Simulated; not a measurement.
Entries from a set of simulations; values are calculated unless marked as measured.

```
! title: 3-layer 2H-TaSTe (2H stacking) in a perpendicular field
! method: plane-wave DFT, PBE-D3(BJ), built-in PAW (and 3 further levels or steps)
! program: unnamed code
! settings of one run: cutoff 420 eV, 18×18×1 k-mesh, smearing width 0.05 eV, collinear spin, 3 layers, stack 3-layer 2H-TaSTe (2H stacking), PAW set soft 2, starting moments 0 0 0 0 0.01 0 0.02 0.13 0.03 μB
! cost: 11 runs, 1.6 h in all on 4 threads of Arm Neoverse V2, shared host (the runs of this entry)
! notes: The run is spin-polarised, with a total moment of 0.25 μB a cell (absolute 0.55). The program’s warnings: seeded moment not kept, stability check not made and xc potential rough in thin density. There is no gap over 0.03 eV, with or without the field. Spin-orbit coupling is left out, which matters for the bands of elements this heavy.
! gap without field: none
! work function, upper face: 5.40 eV
! step between the vacuum levels: 0.616 eV
! equivalent conductor thickness, atoms held: 18.6 Å
! equivalent conductor thickness, atoms relaxed: 18.6 Å
CELL_PARAMETERS angstrom
3.47207 0.00000 0.00000
-1.73603 3.00690 0.00000
0.00000 0.00000 34.28282
ATOMIC_POSITIONS crystal
Te 0.33333 0.66667 0.26252
Ta 0.00000 0.00000 0.31944
S 0.33333 0.66667 0.36132
Te 0.00000 0.00000 0.45052
Ta 0.33333 0.66667 0.50747
S 0.00000 0.00000 0.54938
Te 0.33333 0.66667 0.63852
Ta 0.00000 0.00000 0.69574
S 0.33333 0.66667 0.73748
```

[Logs are printed without paths, hosts, clocks, repeated set-up lines and the standing remarks that a program may print on its own settings, such as how far it seeks lower states.]

[Hosts, paths, dates, database ids (printed as entryN), source tags and the programs' standing remarks are cut or masked in the printed files.]

[Maps of the electrostatic potential energy from the program leave out the sawtooth potential of an applied field or a dipole correction, so their vacuum need not be flat; planar profiles and work functions include it.]
